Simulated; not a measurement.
**Scatterers in a linear Au chain**

Which defect blocks the current most, and in which spin?

Method: DFT PBEsol, plane waves, PAW; relaxation of a chain's period, in the first sound run; inputs show where later runs differ.

**1. Starting point**

The cell holds 1 atom: 1 Au. Cell: a = 7.500 Å, b = 7.500 Å, c = 2.530 Å, α = 90.0°, β = 90.0°, γ = 90.0°. Vacuum lies along a and b. The structure's axis is c.

**2. The relaxed wire**

Band widths follow the bond lengths, so the chain is relaxed first. The atoms and the third cell vector are free; the box across stays fixed as vacuum. Moments are seeded so that a magnetic state can form if it lies lower. A Fermi-Dirac smearing is set since the result may be a metal. The pressure printed is a third of the stress's trace over the whole box, vacuum included; only the stress along the axis is relaxed.

The input, input.yaml:

```yaml
crystal:
  lattice:
    - [7.5, 0.0, 0.0]
    - [0.0, 7.5, 0.0]
    - [0.0, 0.0, 2.5296]
  atoms:
    - { symbol: Au, position: [0.5, 0.5, 0.0], spin: 0.5 }
magnetization:
  spin_polarized: true
kpoints:
  mp_grid: { grid: [1, 1, 32] }
scf:
  occupations: { method: fermi_dirac, width: 0.05 }
hamiltonian:
  xc: pbesol
relax:
  cell: { fix: [a, b, alpha, beta, gamma] }
  max_steps: 60
```

The run is started by

```bash
$ dft run input.yaml --threads 4 --pin off --max-ram 8192MiB --backend cpu --events-out ev --progress --plain --runs-dir out
```

Numbers of over 12 decimals in the logs are rounded to 6 here.

What it wrote:

```text
Engine: dft, aarch64-unknown-linux-gnu
Pseudopotentials: kind: paw
Pseudopotential: Au, paw, valence charge 19, recommended cutoff 420 eV (normal), Au.paw
Functional definition: PBEsol
  exchange = pbesol_x
  correlation = pbesol_c
Crystal: 1 atoms, lattice volume = 142.290 Å³
Basis set: ecut = 420 eV, 2777 PW (Γ), exchange–correlation on 108×108×36 points (8 copies of the dense FFT grid, shifted against one another)
Bands: 14, of which v1, the nominal top of the filled ones, is band 10 counted from 1 (9 counted from 0)
Symmetry: 16 space group operations
Space group: P4/mmm (ITA 123), of the structure as read, at distance tolerance 5.2e-5 Å
Magnetic group: BNS 123.339 (UNI 999), of the structure as read, at distance tolerance 5.2e-5 Å
k-points: 17 of 32
Non-local potential: Au, projectors of the file, l = 0: 3, l = 1: 2, l = 2: 2, l = 3: 1
PAW form: soft (Blöchl's): semilocal exchange-correlation on the pseudo side does not see the compensation charge
PAW frozen core: Au, regenerated for the run's functional, and the local potential with it (the file was generated under x = pbe(κ = 0.804, μ = 0.219515), c = pbe(β = 0.066725))
PAW one-centre angular grid: Au, 590 points (default); XC on 64 Gauss nodes
Initial density: superposition of atomic densities (neutral atoms: chi_scale 0, normalization atom)
Starting moments: Σ|m| = 0.5 μB on 1 of 1 site
Initial wavefunctions: pseudopotential atomic-orbital guess
Functional: x = pbesol(κ = 0.804, μ = 0.123457), c = pbesol(β = 0.046)
SCF iter   1: F=—  HF=-13005.324631 eV  |F-HF|=—  |Δ(HF+E_count)|=         —  Δρ=1.55e-2 (↑1.55e-2 ↓9.74e-3)  dr2=7.59e-1  dr2_m=5.53e-2  M=0.254 μB ∫|m|=0.258 μB  β_m=0.30  ethr=3.10e-3  ⟨swp⟩=5.6  Hψ=2503  notcnv=0
preconditioner: auto → LDOS  [metal: Δε(μ)=0.013 eV  Ē_g=8.029 eV  σ=0.050 eV  W_gap=0.07  n_scr=20 (ndim 8)  ℏωp=10.3 eV  f_vac=0.721  D(μ)=1.65/eV (n_scr^D=8)]
spin=Collinear: LDOS preconditioning applied to the charge; magnetization (m = ρ↑ − ρ↓) channel mixes plain (no charge-response kernel on spin).
SCF iter   2: F=—  HF=-13005.203316 eV  |F-HF|=—  |Δ(HF+E_count)|=   1.21e-1  Δρ=9.48e-3 (↑9.48e-3 ↓5.70e-3)  dr2=2.00e-1  dr2_m=3.62e-2  M=0.189 μB ∫|m|=0.201 μB  β_m=0.30  ethr=3.10e-3  ⟨swp⟩=2.0  Hψ=885  notcnv=0  defer=9
preconditioner: auto → Resta (q_TF=auto, 1.951 Å⁻¹)  ε∞=2.6  [insulator: Δε(μ)=0.152 eV  Ē_g=8.230 eV  σ=0.050 eV  W_gap=0.64  n_scr=20 (ndim 8)  ℏωp=10.3 eV  f_vac=0.726  D(μ)=1.19/eV (n_scr^D=8)  ε∞_Penn≈2.6  vacuum switching on, ρ_ref=4.9e-3 e/Å³]
spin=Collinear: Resta preconditioning applied to the charge; magnetization (m = ρ↑ − ρ↓) channel mixes plain (no charge-response kernel on spin).
SCF iter   3: F=—  HF=-13005.159281 eV  |F-HF|=—  |Δ(HF+E_count)|=   4.40e-2  Δρ=4.90e-3 (↑4.37e-3 ↓4.90e-3)  dr2=1.06e-2  dr2_m=2.40e-2  M=0.164 μB ∫|m|=0.167 μB  β_m=0.30  ethr=1.06e-3  ⟨swp⟩=2.2  Hψ=780  notcnv=0  defer=9
SCF iter   4: F=—  HF=-13005.172702 eV  |F-HF|=—  |Δ(HF+E_count)|=   1.34e-2  Δρ=4.45e-3 (↑3.16e-3 ↓4.45e-3)  dr2=8.04e-3  dr2_m=1.70e-2  M=0.134 μB ∫|m|=0.134 μB  β_m=0.30  ethr=5.56e-5  ⟨swp⟩=2.9  Hψ=1052  notcnv=0  defer=9
SCF iter   5: F=—  HF=-13005.172657 eV  |F-HF|=—  |Δ(HF+E_count)|=   4.41e-5  Δρ=2.52e-3 (↑2.52e-3 ↓2.41e-3)  dr2=1.64e-4  dr2_m=7.85e-3  M=0.138 μB ∫|m|=0.139 μB  β_m=0.30  ethr=4.23e-5  ⟨swp⟩=2.4  Hψ=738  notcnv=0  defer=10
SCF iter   6: F=—  HF=-13005.173749 eV  |F-HF|=—  |Δ(HF+E_count)|=   1.09e-3  Δρ=1.99e-3 (↑1.85e-3 ↓1.99e-3)  dr2=6.00e-5  dr2_m=4.79e-3  M=0.127 μB ∫|m|=0.128 μB  β_m=0.30  ethr=8.65e-7  ⟨swp⟩=2.0  Hψ=780  notcnv=0  defer=10
SCF iter   7: F=—  HF=-13005.174344 eV  |F-HF|=—  |Δ(HF+E_count)|=   5.95e-4  Δρ=1.51e-3 (↑1.47e-3 ↓1.51e-3)  dr2=7.29e-6  dr2_m=2.88e-3  M=0.120 μB ∫|m|=0.121 μB  β_m=0.30  ethr=3.16e-7  ⟨swp⟩=1.5  Hψ=568  notcnv=0  defer=10
Mixer restart at iter 7: flushing history
spin-set hold released at iteration 7 (site moments contracting): the magnetisation degrees of freedom join the quasi-Newton model from the next iteration; the mixer history was flushed
SCF iter   8: F=—  HF=-13005.174718 eV  |F-HF|=—  |Δ(HF+E_count)|=   3.74e-4  Δρ=1.21e-3 (↑1.16e-3 ↓1.21e-3)  dr2=7.71e-6  dr2_m=1.84e-3  M=0.112 μB ∫|m|=0.113 μB  β_m=0.57  ethr=3.84e-8  ⟨swp⟩=2.0  Hψ=637  notcnv=0  defer=10
SCF iter   9: F=—  HF=-13005.175507 eV  |F-HF|=—  |Δ(HF+E_count)|=   7.88e-4  Δρ=4.11e-4 (↑4.11e-4 ↓3.63e-4)  dr2=6.96e-6  dr2_m=1.95e-4  M=0.079 μB ∫|m|=0.080 μB  β_m=0.82  ethr=3.84e-8  ⟨swp⟩=2.5  Hψ=989  notcnv=0  defer=10
[...]
SCF iter  14: F=—  HF=-13005.175834 eV  |F-HF|=—  |Δ(HF+E_count)|=   6.47e-7  Δρ=1.12e-6 (↑4.98e-7 ↓1.12e-6)  dr2=3.33e-9  dr2_m=3.53e-10  M=-0.000 μB ∫|m|=0.000 μB  β_m=0.97  ethr=5.26e-10  ⟨swp⟩=3.0  Hψ=1892  notcnv=0
SCF iter  15: F=—  HF=-13005.175834 eV  |F-HF|=—  |Δ(HF+E_count)|=  6.18e-11  Δρ=6.42e-7 (↑6.42e-7 ↓2.69e-7)  dr2=2.78e-10  dr2_m=2.40e-10  M=-0.000 μB ∫|m|=0.000 μB  β_m=0.98  ethr=1.75e-11  ⟨swp⟩=3.0  Hψ=1120  notcnv=0
SCF iter  16: F=-13005.175834 eV  HF=-13005.175834 eV  |F-HF|=0.00e0  |Δ(HF+E_count)|=  7.22e-10  Δρ=3.17e-8 (↑2.58e-8 ↓3.17e-8)  dr2=2.12e-12  dr2_m=6.21e-13  M=-0.000 μB ∫|m|=0.000 μB  ethr=1.46e-12  ⟨swp⟩=2.9  Hψ=1075  notcnv=0
WARN: the starting moments were not kept: the SCF closed with an absolute magnetisation of 4.9e-6 μB, where they sum to 0.5 μB in size (1 site). That is at most 0.1 of that sum. Measured as dr2_m measures the in/out step, that magnetisation stands 1.0e-11 eV from none, at or under the dr2_threshold of 1.0e-7 eV: it is no larger than a step whose dr2_m would equal this threshold. The system may hold no moment; this SC [...]
SCF 1 converged in 16 iterations: F = -13005.175834 eV  dr2 = 2.12e-12
  greatest PAW one-centre occupation: 1.001 electrons in one spin orbital (limit 2), on the Au atom at site 0 (counted from 0), in its partial waves of l = 0
relax step   1: F+E_penalty+E_count = -13005.17583405 eV  Δ(F+E_penalty+E_count) = +0.000e0 eV  max|allowed force component| = 0.000e0 eV/Å  Δτ_max = 0.0000 Å  P = -0.071 GPa  Ω = 142.290 Å³  fix = [a, b, alpha, beta, gamma]  reactions: a -0.081, b -0.081 GPa  (16 SCF iters, dr2 threshold 1.00e-7 eV, accepted)
Initial density: handed on by an earlier stage of this run
Starting moments: Σ|m| = 0.5 μB on 1 of 1 site; this step starts from the density that it was given
Initial wavefunctions: pseudopotential atomic-orbital guess (no wavefunctions were taken with the density)
iter 1 solved again at ethr=4.88e-7 eV; its pass at ethr=3.10e-3 eV (dr2=9.27e-5 eV) is discarded
SCF iter   1: F=—  HF=-13005.175834 eV  |F-HF|=—  |Δ(HF+E_count)|=         —  Δρ=5.15e-7 (↑5.15e-7 ↓5.07e-7)  dr2=1.49e-9  dr2_m=7.04e-13  M=-0.000 μB ∫|m|=0.000 μB  β_m=0.30  ethr=4.88e-7  ⟨swp⟩=3.1  Hψ=3940  notcnv=0
eigensolver tolerance schedule: the retry pair's looser diagonalisation over-reported the residual by 62064.38 of it (diagonalisation noise at an unbounded share of the residual, at the tolerance the schedule requests for it); recorded, not acted on — ethr = c·dr2/N_el stays at c = 1.0e-1
preconditioner: auto → Resta (q_TF=auto, 1.951 Å⁻¹)  ε∞=2.4  [insulator: Δε(μ)=0.433 eV  Ē_g=8.674 eV  σ=0.050 eV  W_gap=0.52  n_scr=20 (ndim 8)  ℏωp=10.3 eV  f_vac=0.728  D(μ)=2.35/eV (n_scr^D=12)  ε∞_Penn≈2.4  vacuum switching on, ρ_ref=5.5e-3 e/Å³]
spin=Collinear: Resta preconditioning applied to the charge; magnetization (m = ρ↑ − ρ↓) channel mixes plain (no charge-response kernel on spin).
SCF iter   2: F=—  HF=-13005.175834 eV  |F-HF|=—  |Δ(HF+E_count)|=   3.66e-7  Δρ=4.18e-7 (↑4.13e-7 ↓4.18e-7)  dr2=1.07e-9  dr2_m=4.03e-13  M=-0.000 μB ∫|m|=0.000 μB  β_m=0.23  ethr=7.86e-12  ⟨swp⟩=3.4  Hψ=1029  notcnv=0
SCF iter   3: F=—  HF=-13005.175834 eV  |F-HF|=—  |Δ(HF+E_count)|=  1.62e-10  Δρ=2.14e-7 (↑2.07e-7 ↓2.14e-7)  dr2=2.65e-10  dr2_m=3.69e-13  M=-0.000 μB ∫|m|=0.000 μB  β_m=0.28  ethr=5.61e-12  ⟨swp⟩=1.0  Hψ=476  notcnv=0
SCF iter   4: F=—  HF=-13005.175834 eV  |F-HF|=—  |Δ(HF+E_count)|=  5.64e-11  Δρ=9.57e-8 (↑8.71e-8 ↓9.57e-8)  dr2=4.71e-11  dr2_m=2.94e-13  M=-0.000 μB ∫|m|=0.000 μB  β_m=0.64  ethr=1.40e-12  ⟨swp⟩=1.2  Hψ=515  notcnv=0
SCF iter   5: F=—  HF=-13005.175834 eV  |F-HF|=—  |Δ(HF+E_count)|=  5.46e-12  Δρ=7.08e-8 (↑6.03e-8 ↓7.08e-8)  dr2=2.42e-11  dr2_m=1.69e-13  M=-0.000 μB ∫|m|=0.000 μB  β_m=0.82  ethr=1.00e-12  ⟨swp⟩=1.0  Hψ=476  notcnv=0
SCF iter   6: F=-13005.175834 eV  HF=-13005.175834 eV  |F-HF|=3.64e-12  |Δ(HF+E_count)|=  1.09e-11  Δρ=2.62e-8 (↑1.43e-8 ↓2.62e-8)  dr2=2.11e-12  dr2_m=9.03e-14  M=-0.000 μB ∫|m|=0.000 μB  ethr=1.00e-12  ⟨swp⟩=4.0  Hψ=1891  notcnv=0
the starting moments were not kept: the SCF closed with an absolute magnetisation of 2.6e-6 μB, where they sum to 0.5 μB in size (1 site). That is at most 0.1 of that sum. Measured as dr2_m measures the in/out step, that magnetisation stands 4.3e-12 eV from none, at or under the dr2_threshold of 1.0e-11 eV: it is no larger than a step whose dr2_m would equal this threshold.
SCF 2 converged in 6 iterations: F = -13005.175834 eV  dr2 = 2.11e-12
relax step   2: F+E_penalty+E_count = -13005.17583405 eV  Δ(F+E_penalty+E_count) = +1.601e-10 eV  max|allowed force component| = 0.000e0 eV/Å  Δτ_max = 0.0000 Å  P = -0.071 GPa  Ω = 142.290 Å³  fix = [a, b, alpha, beta, gamma]  reactions: a -0.081, b -0.081 GPa  stress off target by 4.90e-2 GPa on what of the cell is left free  SCF on the basis re-selected at this cell (its energy is not comparable with the rows above)  (6 SCF iters)
basis re-selected at this cell: Δ(F+E_penalty+E_count) = +1.601e-10 eV, ΔP = +0.000 GPa vs the last step (what re-selecting the basis moved, of the pressure what is left beyond the Pulay correction that the steps carried, after the strain that the cell walked since its last selection, with what the two solves' SCF thresholds leave and, on support functions, any second-order correction that the steps lacked; it is no  [...]
SCF converged after 6 iterations
Magnetization: -0.0000 μB (9.5000 up, 9.5000 down)
Absolute magnetization: 0.0000 μB (∫|ρ↑−ρ↓|, with the PAW one-centre terms)
Spin contamination: 0.0000 ħ² per cell (⟨S²⟩ above its minimum at these occupations)
Per-site moments (μB) at R_I (Å): [(-2.354428616186036e-6, 1.04346)]
Free energy (F): -13005.175834 eV
Harris-Foulkes:  -13005.175834 eV  (|F-HF|=3.64e-12)
Internal energy: -13005.157770 eV  (E = F + TS)
E sigma→0 (E₀):  -13005.166802 eV
Entropy (-TS):   -0.018064 eV (-18.064 meV/atom)
Fermi energy:    -3.473071 eV
--- Per-component energies (eV) ---
  E_band       = -617.604021
  E_kinetic    = 605.902961
  E_local      = -5736.839535  (includes V_loc(G=0)·N_el)
  E_nonlocal   = 78.465469
  E_hartree    = 2536.203359
  E_xc         = -224.238911
  E_vxc        = -271.287467  (∫ρ·V_xc dr)
  E_paw        = -9567.045084  (= ΣΔE_a)
  E_vpaw       = -366.253664  (= ΣTr[D̂ρ^β])
  E_aug_tail   = 0.001399  (compensation charges beyond the density's cutoff)
  E_ewald      = -697.916906
  E_core_change = 0.309479  (= ΣΔE_core)
  E_smearing   = -0.018064  (= −TS)
  E_closure    = 0.000000  (closes the sum)
  Σ components = -13005.175834   (vs F -13005.175834, Δ=0.00e0)
--- Forces (eV/Å), atoms counted from 1 ---
  atom   1  Au     0.00000000    -0.00000000     0.00000000
  max |Σ_I F_I| component: 3.28e-28 eV/Å
--- Stress (GPa, compression-positive) ---
       -0.081467       0.000000       0.000000
        0.000000      -0.081467       0.000000
        0.000000       0.000000      -0.049006
  P = ⅓ Tr σ = -0.0706 GPa (-0.706 kbar)
--- Relaxed structure (1 steps of the walk, 1 accepted, 1 SCFs on fresh bases) ---
  F+E_penalty+E_count = -13005.17583405 eV   max|allowed force component| = 0.000e0 eV/Å   (the final SCF, on the basis selected at the relaxed cell)
  cell:  # Å, volume = 142.2900 Å³
    - [7.5, 0.0, 0.0]
    - [0.0, 7.5, 0.0]
    - [0.0, 0.0, 2.5296]
  atoms:
    - { symbol: Au, position: [0.5, 0.5, 0.0] }
```

Elapsed: 3.3 s, on 4 threads of Arm Neoverse V2, shared host; peak memory 0.39 GiB; 10 s of CPU time.

Little changed from the start: no atom moved by 0.005 Å and no cell edge by 0.1 %.

Numbers from this step:

| Item | Value |
| --- | --- |
| energy at zero smearing | -13005.1668 eV |
| cell length along the wire | 2.530 Å |

The cell's length comes to 2.530 Å with no moment.

**3. The perfect wire**

This step: DFT PBEsol, plane waves, PAW; channels and complex bands of a perfect chain.

At the relaxed period the Bloch states of the perfect chain are found at each energy: those that move forward count the open channels, and those that decay describe how a disturbance dies away inside the wire itself. An energy step of 0.035 eV is under the 0.039 eV that the program asks for its thermal average at 300 K.

input.yaml, the sections that differ from step 2:

```yaml
crystal:
  lattice:
    - [7.5, 0.0, 0.0]
    - [0.0, 7.5, 0.0]
    - [0.0, 0.0, 2.5296]
  atoms:
    - { symbol: Au, position: [0.5, 0.5, 0.0] }
output:
  transmission:
    e_range: [-2, 2]
    de: 0.035
    kmesh: [1, 1]
    reduced_basis: true
    leads: [[0, 0]]
# kpoints, scf, hamiltonian: as in step 2
# magnetization: removed
# relax: removed
```

What it wrote:

```text
[...]
Crystal: 1 atoms, lattice volume = 142.290 Å³
Basis set: ecut = 420 eV, 2777 PW (Γ)
Bands: 14, of which v1, the nominal top of the filled ones, is band 10 counted from 1 (9 counted from 0)
Symmetry: 16 space group operations
[...]
k-points: 17 of 32
[...]
SCF iter   1: F=—  HF=-13005.174718 eV  |F-HF|=—  |Δ(HF+E_count)|=         —  Δρ=1.94e-3  dr2=4.18e-3  ethr=1.77e-3  ⟨swp⟩=5.8  Hψ=1356  notcnv=0
[...]
SCF iter   6: F=-13005.175891 eV  HF=-13005.175891 eV  |F-HF|=1.02e-8  |Δ(HF+E_count)|=   5.77e-9  Δρ=1.91e-6  dr2=3.04e-9  ethr=5.26e-10  ⟨swp⟩=4.5  Hψ=920  notcnv=0
SCF 1 converged in 6 iterations: F = -13005.175891 eV  dr2 = 3.04e-9
[...]
transmission: 4 of 24 steps passed
transmission: 8 of 24 steps passed
[...]
transmission: 24 of 24 steps passed
SCF converged after 6 iterations
Free energy (F): -13005.175891 eV
[...]
Internal energy: -13005.157827 eV  (E = F + TS)
E sigma→0 (E₀):  -13005.166859 eV
Entropy (-TS):   -0.018064 eV (-18.064 meV/atom)
Fermi energy:    -3.473259 eV
[...]
--- Band table (eV; the first three rows and the last of 17) ---
  k-point 0: bands = [... 6 lower, -5.0404, -4.7022, -3.4808, -3.4808, 0.7851, 0.7851, 2.6201, 4.0436]
  k-point 1: bands = [... 6 lower, -5.0347, -4.6884, -3.5311, -3.5311, 0.8357, 0.8357, 2.6421, 4.0653]
  k-point 2: bands = [... 6 lower, -5.0178, -4.6470, -3.6738, -3.6738, 0.9809, 0.9809, 2.7079, 4.1306]
  k-point 16: bands = [... 6 lower, -4.4115, -4.4108, -3.6402, 1.3381, 3.5753, 6.5555, 6.5555, 8.2641]
--- Transmission ---
  basis      : 497 plane waves across, 4 finite elements along
  points     : 1, standing for a mesh of 1 x 1
  filling    : by the input's occupations and mesh, since the crystals that have channels conduct as metals do. If one of these is a semiconductor, that mesh has misplaced its level
  energies   : 115 from -2.000000 to 1.990000 eV about the Fermi level, 0.035000 eV apart; the leads are filled to 0.000000 eV, and channels, transmission and decay are at -0.005000 eV
  crystal 0  : Au1, at the sites [0, 0], period 2.5296 Å: whole cells are its period
    offset         : up to 0.0000 Å between an atom of the period and one for which it stands
    filled         : 17.2 meV over the level at which it is neutral
    channels       : 1.000000e0 a spin
    conductance    : 2.5522e14 S/m² at 300 K; may be off by some 0.1 % by where its bands' edges are placed, 17.8 % from the distance to neutral
```

The job ended after 8.7 s (4 threads; peak memory 0.46 GiB; 29 s of CPU time).

Reading the cycles: dr2 is the Hartree energy of the density residual (eV), the measure of convergence; HF is the Harris–Foulkes estimate of the energy, which meets the free energy F at convergence.

This step gave:

| Property | Result |
| --- | --- |
| energy at zero smearing | -13005.1669 eV |
| channels at the energy nearest the Fermi level, one spin | 1 |
| conductance of the lead as this run defines it | 1.853 G₀ |
| band gap | 0 eV |

The open channels of the lead, one spin by energy, zero at the Fermi level:

```csv
energy (eV),"open channels of the lead, one spin"
-2.00,3
-1.90,3
-1.79,3
-1.69,3
-1.58,3
-1.48,5
-1.37,5
-1.23,5
-1.12,6
-1.02,6
-0.92,4
-0.81,4
-0.70,4
-0.60,4
-0.49,4
-0.39,4
-0.28,4
-0.18,4
-0.07,3
-0.01,1
0.07,1
0.17,1
0.28,1
0.38,1
0.48,1
0.59,1
0.69,1
0.80,1
0.91,1
1.01,1
1.11,1
1.22,1
1.36,1
1.47,1
1.57,1
1.68,1
1.78,1
1.89,1
1.99,1
```

The slowest values at each energy, most degenerate partners merged, listed up to 1.5 1/Å. Table of Im kz of the slowest decaying states by energy, zero at the Fermi level:

```csv
energy (eV),decay 1 (Å⁻¹),decay 2 (Å⁻¹),decay 3 (Å⁻¹),decay 4 (Å⁻¹)
-2.0000,0.568,0.621,0.624,1.49
-1.7550,0.424,0.428,0.473,1.46
-1.5100,0.348,1.44,1.46,-
-1.2650,0.125,1.42,1.44,-
-0.9850,1.39,1.41,-,-
-0.7400,0.406,0.407,1.37,1.39
-0.4950,0.575,0.575,1.34,1.37
-0.2500,0.683,0.684,1.32,1.35
-0.0050,0.0180,0.197,0.763,0.763
0.2400,0.165,0.313,0.826,0.826
0.4850,0.225,0.394,0.877,0.877
0.7650,0.270,0.465,0.925,0.925
1.0100,0.298,0.515,0.961,0.961
1.2550,0.319,0.557,0.992,0.992
1.5000,0.334,0.592,1.02,1.02
1.7450,0.343,0.623,1.04,1.04
```

By hand: the program gives 2.5522 × 10^14 S/m² over the cell's cross-section of 56.25 Å² = 5.625 × 10^-19 m², so one cell conducts 1.436 × 10^-4 S. Divided by G0 = 2e²/h = 7.748 × 10^-5 S this is 1.85 G0, a resistance of 6.97 kΩ.

At the computed energy nearest the Fermi level there are 1 channel a spin, and the thermal average gives 1.85 G₀.

(Part 1 of 4 ends here.)

[Logs are printed without paths, hosts, clocks, repeated set-up lines and the standing remarks that a program may print on its own settings, such as how far it seeks lower states.]

[Hosts, paths, dates, database ids (printed as entryN), source tags and the programs' standing remarks are cut or masked in the printed files.]
